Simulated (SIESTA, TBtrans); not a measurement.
**Green-function transport: 9 atomic layers of Ge(001), Ge-terminated, between Au(100) leads (relaxed at zero bias, lead layers held)**

A study of how the conductance of 9 atomic layers of Ge(001), Ge-terminated, between Au(100) leads (relaxed at zero bias, lead layers held) changes with the level of theory. The current runs along the third cell vector; the first and last atoms are layers of the leads.

Method: PBE, numerical atomic orbitals (DZP), PseudoDojo norm-conserving files converted to PSML; other levels are named step by step, in the first sound run; inputs show where later runs differ, in SIESTA 5.4.2 and TBtrans 5.4.2.

## Step 1: The starting structure

The cell holds 35 atoms: 26 Au and 9 Ge. Cell: a = 4.170 Å, b = 4.170 Å, c = 39.532 Å, α = 90.0°, β = 90.0°, γ = 90.0°. Regions: left electrode layer, 8 atoms (8 Au); scattering region, 19 atoms (10 Au and 9 Ge); right electrode layer, 8 atoms (8 Au). The structure's axis is c.

## Step 2: Relaxing the channel

Contact distances set the coupling to the leads, so they are relaxed before any transport step; the lead layers are held so that they stay copies of the electrode cell.

File RELAX.fdf:

```
SystemLabel RELAX
NumberOfAtoms 35
NumberOfSpecies 2
%block ChemicalSpeciesLabel
  1 79 Au
  2 32 Ge
%endblock ChemicalSpeciesLabel
LatticeConstant 1.0 Ang
%block LatticeVectors
  4.170000 0.000000 0.000000
  0.000000 4.170000 0.000000
  0.000000 0.000000 39.531663
%endblock LatticeVectors
AtomicCoordinatesFormat Ang
%block AtomicCoordinatesAndAtomicSpecies
  0.000000 0.000000 1.042500 1
  2.085000 2.085000 1.042500 1
  2.085000 0.000000 3.127500 1
  0.000000 2.085000 3.127500 1
  0.000000 0.000000 5.212500 1
  2.085000 2.085000 5.212500 1
  2.085000 0.000000 7.297500 1
  0.000000 2.085000 7.297500 1
  0.000000 0.000000 9.382500 1
  2.085000 2.085000 9.382500 1
  2.085000 0.000000 11.467500 1
  0.000000 2.085000 11.467500 1
  0.000000 0.000000 13.086875 2
  2.085000 0.000000 14.495989 2
  2.085000 2.085000 15.905103 2
  0.000000 2.085000 17.314217 2
  0.000000 0.000000 18.723331 2
  2.085000 0.000000 20.132446 2
  2.085000 2.085000 21.541560 2
  0.000000 2.085000 22.950674 2
  0.000000 0.000000 24.359788 2
  2.085000 0.000000 25.979163 1
  0.000000 2.085000 25.979163 1
  0.000000 0.000000 28.064163 1
  2.085000 2.085000 28.064163 1
  2.085000 0.000000 30.149163 1
  0.000000 2.085000 30.149163 1
  0.000000 0.000000 32.234163 1
  2.085000 2.085000 32.234163 1
  2.085000 0.000000 34.319163 1
  0.000000 2.085000 34.319163 1
  0.000000 0.000000 36.404163 1
  2.085000 2.085000 36.404163 1
  2.085000 0.000000 38.489163 1
  0.000000 2.085000 38.489163 1
%endblock AtomicCoordinatesAndAtomicSpecies
XC.Functional GGA
XC.Authors PBE
PAO.BasisSize DZP
PAO.EnergyShift 0.01 Ry
PAO.SplitNorm 0.15
Mesh.Cutoff 200 Ry
ElectronicTemperature 1200 K
Spin non-polarized
MaxSCFIterations 100
SCF.MustConverge false
SCF.DM.Tolerance 0.001
SCF.H.Tolerance 0.01 eV
SCF.Mixer.Method Pulay
SCF.Mixer.Weight 0.1
SCF.Mixer.History 8
WriteMullikenPop 1
%block kgrid.MonkhorstPack
  3 0 0 0.0
  0 3 0 0.0
  0 0 1 0.0
%endblock kgrid.MonkhorstPack
MD.TypeOfRun Broyden
MD.Steps 14
MD.MaxForceTol 0.1 eV/Ang
MD.MaxDispl 0.15 Ang
Geometry.Must.Converge false
WriteForces true
WriteMDXmol true
%block Geometry.Constraints
  atom [1 -- 8]
  atom [28 -- 35]
%endblock Geometry.Constraints
```

Command:

```bash
> OMP_NUM_THREADS=1 mpirun -n 4 siesta RELAX.fdf > relax.out
```

The log of the run:

```text
[set-up: chosen lines alone; mixer, timer, moment and ruler lines and repeats of a warning are left out throughout]
                           *  WELCOME TO SIESTA  *
reinit: Reading from file RELAX.fdf
reinit: System Label: RELAX
Semicore shell(s) with  8 electrons included in the valence for Au
Semicore shell(s) with 10 electrons included in the valence for Ge
%block PAO.Basis                 # Define Basis set
# WARNING: This information might be incomplete!
Au                    5                    # Species label, number of l-shells
 n=5   0   1                         # n, l, Nzeta
   2.437
   1.000
 n=6   0   2                         # n, l, Nzeta
   6.130      4.444
   1.000      1.000
 n=5   1   1                         # n, l, Nzeta
   2.867
   1.000
 n=6   1   1                         # n, l, Nzeta
   6.130
   1.000
 n=5   2   2                         # n, l, Nzeta
   4.668      3.122
   1.000      1.000
Ge                    4                    # Species label, number of l-shells
 n=4   0   2                         # n, l, Nzeta
   5.264      3.748
   1.000      1.000
 n=4   1   2                         # n, l, Nzeta
   6.996      5.083
   1.000      1.000
 n=3   2   1                         # n, l, Nzeta
   2.782
   1.000
 n=4   2   1                         # n, l, Nzeta
   6.996
   1.000
%endblock PAO.Basis
siesta: System type = bulk
initatomlists: Number of atoms, orbitals, and projectors:     35   656   812
redata: Spin configuration                          = none
redata: Mesh Cutoff                                 =   200.0000 Ry
redata: Max. number of SCF Iter                     =      100
Total number of electrons:   620.000000
siesta: k-grid: Number of k-points = 5
  [ 1 -- 8 ]
  [ 28 -- 35 ]
                        Begin Broyden opt. move =      0
Attempting to read DM from file... Failed...
InitMesh: MESH = 36 x 36 x 360 = 466560
InitMesh: Mesh cutoff (required, used) =   200.000   205.985 Ry
[...]
iscf     Eharris(eV)        E_KS(eV)     FreeEng(eV)     dDmax    Ef(eV) dHmax(eV)
   scf:    1  -118500.868308  -123948.923281  -123949.879541  1.686793 -0.157643356.171609
   scf:    2  1033441.761657   241839.849998   241839.446492 29.082966  0.868266**********
   scf:    3  -103845.851514  -124423.889505  -124424.777471 29.519817 -0.537107280.791162
   scf:    4  -126282.534508  -126593.051646  -126593.558682  4.573119 -1.233507 37.753790
   scf:    5  -126654.788570  -126640.853655  -126641.517322  0.474328 -1.364473 19.784227
   scf:    6  -126675.639860  -126664.813105  -126665.381428  0.280411 -1.558153 10.008313
   scf:    7  -126658.327180  -126668.231598  -126668.723464  0.284658 -1.891234 23.285598
   scf:    8  -126676.488712  -126677.024718  -126677.515994  0.103912 -1.942261  9.457768
   scf:    9  -126680.587861  -126679.309240  -126679.774533  0.090477 -2.125788  5.883931
   scf:   10  -126680.095556  -126679.948171  -126680.415934  0.018885 -2.163676  0.901164
   scf:   11  -126679.760848  -126679.923541  -126680.395257  0.015641 -2.182014  1.784363
   scf:   12  -126680.001763  -126679.991247  -126680.462209  0.009081 -2.176921  0.645293
[... 96 or more further cycles, with the geometry moves between them ...]
   scf:   11  -126680.282987  -126680.283007  -126680.745350  0.000208 -2.218790  0.004036
SCF Convergence by DM+H criterion
max |DM_out - DM_in|         :     0.0002080994
max |H_out - H_in|      (eV) :     0.0040364054
SCF cycle converged after 11 iterations
[...]
siesta: E_KS(eV) =          -126680.2830
[...]
Max    0.145934    constrained
[...]
Begin Broyden opt. move =      8
[...]
InitMesh: MESH = 36 x 36 x 360 = 466560
InitMesh: Mesh cutoff (required, used) =   200.000   205.985 Ry
[...]
iscf     Eharris(eV)        E_KS(eV)     FreeEng(eV)     dDmax    Ef(eV) dHmax(eV)
   scf:    1  -126663.651276  -126674.817694  -126675.279141  0.060846 -2.172551 16.239082
   scf:    2   236876.933784    -5737.407035    -5737.878771 24.657855  0.020490**********
   scf:    3  -126341.952528  -126625.087183  -126625.524059 24.491772 -2.258984 50.167489
   scf:    4  -126676.705026  -126679.482723  -126679.942026  0.210397 -2.208116  4.467132
   scf:    5  -126680.009504  -126680.009349  -126680.471129  0.037996 -2.211846  3.865382
   scf:    6  -126680.347410  -126680.208520  -126680.670015  0.012889 -2.215494  2.056215
   scf:    7  -126680.307934  -126680.268211  -126680.729829  0.006668 -2.217590  1.037254
   scf:    8  -126680.295866  -126680.286087  -126680.747643  0.004865 -2.218988  0.391604
   scf:    9  -126680.289046  -126680.287802  -126680.749354  0.001223 -2.219069  0.240679
   scf:   10  -126680.289068  -126680.288885  -126680.750479  0.001379 -2.219514  0.027675
   scf:   11  -126680.288870  -126680.288883  -126680.750501  0.000436 -2.219465  0.007668
SCF Convergence by DM+H criterion
max |DM_out - DM_in|         :     0.0004363281
max |H_out - H_in|      (eV) :     0.0076679036
SCF cycle converged after 11 iterations
[...]
siesta: E_KS(eV) =          -126680.2889
[...]
Max    0.099435    constrained
[...]
outcoor: Relaxed atomic coordinates (Ang):
[...]
siesta: Final energy (eV):
siesta:  Band Struct. =  -19320.664650
siesta:       Kinetic =   46496.127033
siesta:       Hartree =  113794.224942
siesta:         Edftu =       0.000000
siesta:       Eso     =       0.000000
siesta:    Ext. field =       0.000000
siesta:         Exch. =  -22411.712362
siesta:         Corr. =   -1353.944310
siesta:     Bulk bias =       0.000000
siesta:   Exch.-corr. =  -23765.656672
siesta:  Ion-electron = -276620.008520
siesta:       Ion-ion =   13415.024334
siesta:       Ekinion =       0.000000
siesta: D3 dispersion =       0.000000
siesta:         Total = -126680.288883
siesta:         Fermi =      -2.219465
[...]
WARNING: BASIS_ENTHALPY and BASIS_HARRIS_ENTHALPY files are deprecated. They will be removed in future releases.
[...]
Job completed
Job completed
```

It took 6.2 min on 4 MPI ranks of Arm Neoverse V1, shared host; peak memory 0.98 GiB.

The steps of the relaxation:

```csv
step,energy less that of the first step (eV)
1,0.0000
2,-0.0491
3,-0.2505
4,-0.1853
5,-0.2635
6,-0.2825
7,-0.2787
8,-0.2844
```

The atoms that moved most (Å):

```csv
atom,dx,dy,dz,length
Au23,0.000,0.000,0.207,0.207
Au11,0.000,0.000,-0.199,0.199
Au25,0.000,0.000,0.089,0.089
Au12,0.000,0.000,0.072,0.072
Au10,0.000,0.000,-0.068,0.068
Au22,0.000,0.000,-0.067,0.067
Au24,0.000,0.000,0.061,0.061
Au26,0.000,0.000,0.046,0.046
```

The relaxed structure:

```xyz
35
Lattice="4.1700 0.0000 0.0000 0.0000 4.1700 0.0000 0.0000 0.0000 39.5317" Properties=species:S:1:pos:R:3 pbc="T T T"
Au    0.0000    0.0000    1.0425
Au    2.0850    2.0850    1.0425
Au    2.0850    0.0000    3.1275
Au    0.0000    2.0850    3.1275
Au    0.0000    0.0000    5.2125
Au    2.0850    2.0850    5.2125
Au    2.0850    0.0000    7.2975
Au    0.0000    2.0850    7.2975
Au    0.0000    0.0000    9.3424
Au    2.0850    2.0850    9.3146
Au    2.0850    0.0000   11.2681
Au    0.0000    2.0850   11.5398
Ge    0.0000    0.0000   13.0737
Ge    2.0850    0.0000   14.5278
Ge    2.0850    2.0850   15.9370
Ge    0.0000    2.0850   17.3317
Ge    0.0000    0.0000   18.7234
Ge    2.0850    0.0000   20.1146
Ge    2.0850    2.0850   21.5101
Ge    0.0000    2.0850   22.9197
Ge    0.0000    0.0000   24.3766
Au    2.0850    0.0000   25.9123
Au    0.0000    2.0850   26.1865
Au    0.0000    0.0000   28.1247
Au    2.0850    2.0850   28.1533
Au    2.0850    0.0000   30.1953
Au    0.0000    2.0850   30.1908
Au    0.0000    0.0000   32.2342
Au    2.0850    2.0850   32.2342
Au    2.0850    0.0000   34.3192
Au    0.0000    2.0850   34.3192
Au    0.0000    0.0000   36.4042
Au    2.0850    2.0850   36.4042
Au    2.0850    0.0000   38.4892
Au    0.0000    2.0850   38.4892
```

This step gave:

```
free energy                            : -126680.7505 eV
Fermi energy                           : -2.219 eV
orbitals                               : 656
largest force component on a free atom : 0.09943 eV/Å
geometry steps                         : 9
```

The path lists 8 of the run's 9 geometries; the energy of the last one is missing from the table. From the first geometry to the last the energy changes by -0.290 eV.

## Step 3: The electrode

This step: PBE, numerical atomic orbitals (DZP), PseudoDojo norm-conserving files converted to PSML; periodic bulk run (SIESTA 5.4.2).

System of this step: principal layer of the lead. The cell holds 8 atoms: 8 Au. Cell: a = 4.170 Å, b = 4.170 Å, c = 8.340 Å, α = 90.0°, β = 90.0°, γ = 90.0°. The structure's axis is c.

First the electrode alone: a periodic run of one principal layer, saved for the self-energies. Its Fermi level is the reference for all that follows.

File ELEC.fdf:

```
SystemLabel ELEC
NumberOfAtoms 8
NumberOfSpecies 2
%block ChemicalSpeciesLabel
  1 79 Au
  2 32 Ge
%endblock ChemicalSpeciesLabel
LatticeConstant 1.0 Ang
%block LatticeVectors
  4.170000 0.000000 0.000000
  0.000000 4.170000 0.000000
  0.000000 0.000000 8.340000
%endblock LatticeVectors
AtomicCoordinatesFormat Ang
%block AtomicCoordinatesAndAtomicSpecies
  0.000000 0.000000 1.042500 1
  2.085000 2.085000 1.042500 1
  2.085000 0.000000 3.127500 1
  0.000000 2.085000 3.127500 1
  0.000000 0.000000 5.212500 1
  2.085000 2.085000 5.212500 1
  2.085000 0.000000 7.297500 1
  0.000000 2.085000 7.297500 1
%endblock AtomicCoordinatesAndAtomicSpecies
XC.Functional GGA
XC.Authors PBE
PAO.BasisSize DZP
PAO.EnergyShift 0.01 Ry
PAO.SplitNorm 0.15
Mesh.Cutoff 300 Ry
ElectronicTemperature 300 K
Spin non-polarized
MaxSCFIterations 200
SCF.MustConverge true
SCF.DM.Tolerance 0.0001
SCF.H.Tolerance 0.001 eV
SCF.Mixer.Method Pulay
SCF.Mixer.Weight 0.05
SCF.Mixer.History 10
WriteMullikenPop 1
%block kgrid.MonkhorstPack
  6 0 0 0.0
  0 6 0 0.0
  0 0 12 0.0
%endblock kgrid.MonkhorstPack
Diag.ParallelOverK true
TS.HS.Save true
TS.DE.Save true
```

Command:

```bash
> OMP_NUM_THREADS=1 mpirun -n 4 siesta ELEC.fdf > periodic.lead.out
```

The log of the run:

```text
[set-up: chosen lines alone; mixer, timer, moment and ruler lines and repeats of a warning are left out throughout]
                           *  WELCOME TO SIESTA  *
reinit: Reading from file ELEC.fdf
reinit: System Label: ELEC
Semicore shell(s) with  8 electrons included in the valence for Au
Semicore shell(s) with 10 electrons included in the valence for Ge
%block PAO.Basis                 # Define Basis set
# WARNING: This information might be incomplete!
Au                    5                    # Species label, number of l-shells
 n=5   0   1                         # n, l, Nzeta
   2.437
   1.000
 n=6   0   2                         # n, l, Nzeta
   6.130      4.444
   1.000      1.000
 n=5   1   1                         # n, l, Nzeta
   2.867
   1.000
 n=6   1   1                         # n, l, Nzeta
   6.130
   1.000
 n=5   2   2                         # n, l, Nzeta
   4.668      3.122
   1.000      1.000
Ge                    4                    # Species label, number of l-shells
 n=4   0   2                         # n, l, Nzeta
   5.264      3.748
   1.000      1.000
 n=4   1   2                         # n, l, Nzeta
   6.996      5.083
   1.000      1.000
 n=3   2   1                         # n, l, Nzeta
   2.782
   1.000
 n=4   2   1                         # n, l, Nzeta
   6.996
   1.000
%endblock PAO.Basis
siesta: System type = bulk
initatomlists: Number of atoms, orbitals, and projectors:      8   152   200
redata: Spin configuration                          = none
redata: Mesh Cutoff                                 =   300.0000 Ry
redata: Max. number of SCF Iter                     =      200
Total number of electrons:   152.000000
siesta: k-grid: Number of k-points = 240
Attempting to read DM from file... Failed...
InitMesh: MESH = 48 x 48 x 90 = 207360
InitMesh: Mesh cutoff (required, used) =   300.000   321.851 Ry
[...]
iscf     Eharris(eV)        E_KS(eV)     FreeEng(eV)     dDmax    Ef(eV) dHmax(eV)
   scf:    1   -32185.910798   -32225.055074   -32225.065596  1.796731  0.693016 11.990292
   scf:    2   -32236.641173   -32230.953244   -32230.963551  0.103014  0.419524 10.613905
   scf:    3   -32260.927681   -32251.847213   -32251.854933  0.662901 -1.443272  0.136670
   scf:    4   -32251.781225   -32251.820534   -32251.828362  0.018868 -1.514937  0.263518
   scf:    5   -32251.868657   -32251.850413   -32251.858054  0.016492 -1.559256  0.049754
   scf:    6   -32251.846700   -32251.849534   -32251.857133  0.007368 -1.545263  0.079564
   scf:    7   -32251.851424   -32251.850924   -32251.858540  0.005021 -1.556453  0.006072
mix: Pulay -- inversion failed, > SVD [rank/size] 4 / 6
   scf:    8   -32251.850933   -32251.850933   -32251.858547  0.000454 -1.555685  0.001430
   scf:    9   -32251.850932   -32251.850932   -32251.858547  0.000003 -1.555665  0.001424
   scf:   10   -32251.850932   -32251.850932   -32251.858547  0.000007 -1.555657  0.001343
   scf:   11   -32251.850932   -32251.850932   -32251.858547  0.000006 -1.555649  0.001265
   scf:   12   -32251.850932   -32251.850932   -32251.858548  0.000097 -1.555519  0.000104
SCF Convergence by DM+H criterion
max |DM_out - DM_in|         :     0.0000974670
max |H_out - H_in|      (eV) :     0.0001039716
SCF cycle converged after 12 iterations
[...]
siesta: E_KS(eV) =           -32251.8509
[...]
Max    0.027535    constrained
[...]
siesta: Final energy (eV):
siesta:  Band Struct. =   -5007.516818
siesta:       Kinetic =    9241.665178
siesta:       Hartree =    5919.500859
siesta:         Edftu =       0.000000
siesta:       Eso     =       0.000000
siesta:    Ext. field =       0.000000
siesta:         Exch. =   -5336.336898
siesta:         Corr. =    -329.981047
siesta:     Bulk bias =       0.000000
siesta:   Exch.-corr. =   -5666.317945
siesta:  Ion-electron =  -22022.385210
siesta:       Ion-ion =  -19724.313815
siesta:       Ekinion =       0.000000
siesta: D3 dispersion =       0.000000
siesta:         Total =  -32251.850932
siesta:         Fermi =      -1.555519
[...]
WARNING: BASIS_ENTHALPY and BASIS_HARRIS_ENTHALPY files are deprecated. They will be removed in future releases.
[...]
Mulliken Atomic Populations:
Atom #   charge [q] valence [e]  Species
     1     0.000000   19.000000  Au
     2     0.000000   19.000000  Au
     3    -0.000000   19.000000  Au
     4     0.000000   19.000000  Au
     5    -0.000000   19.000000  Au
     6     0.000000   19.000000  Au
     7    -0.000000   19.000000  Au
     8    -0.000000   19.000000  Au
--------------------
 Total     0.000000
[...]
Job completed
Job completed
```

Elapsed: 19 s, on 4 MPI ranks; peak memory 0.74 GiB.

Numbers from this step:

- free energy: -32251.8585 eV
- Fermi energy: -1.556 eV
- orbitals: 152
- largest coupling past the next principal layer: 0 eV

SIESTA lists orbital radii in bohr. The longest on the lead's atoms, 6.13 bohr, is 3.24 Å, so two such orbitals overlap up to 6.49 Å; the nearest atoms of layers two apart are 10.63 Å apart. The projectors of the pseudopotentials let the Hamiltonian reach a little farther than the overlap.

The open system couples each principal layer to its neighbours alone. The stored Hamiltonian has no element past the next layer.

(Part 1 of 3 ends here.)

[Logs are printed without paths, hosts, clocks, repeated set-up lines and the standing remarks that a program may print on its own settings, such as how far it seeks lower states.]

[Hosts, paths, dates, database ids (printed as entryN), source tags and the programs' standing remarks are cut or masked in the printed files.]

[The hand estimate by Mott's formula is printed only where it lies within 25 % of the full integral.]
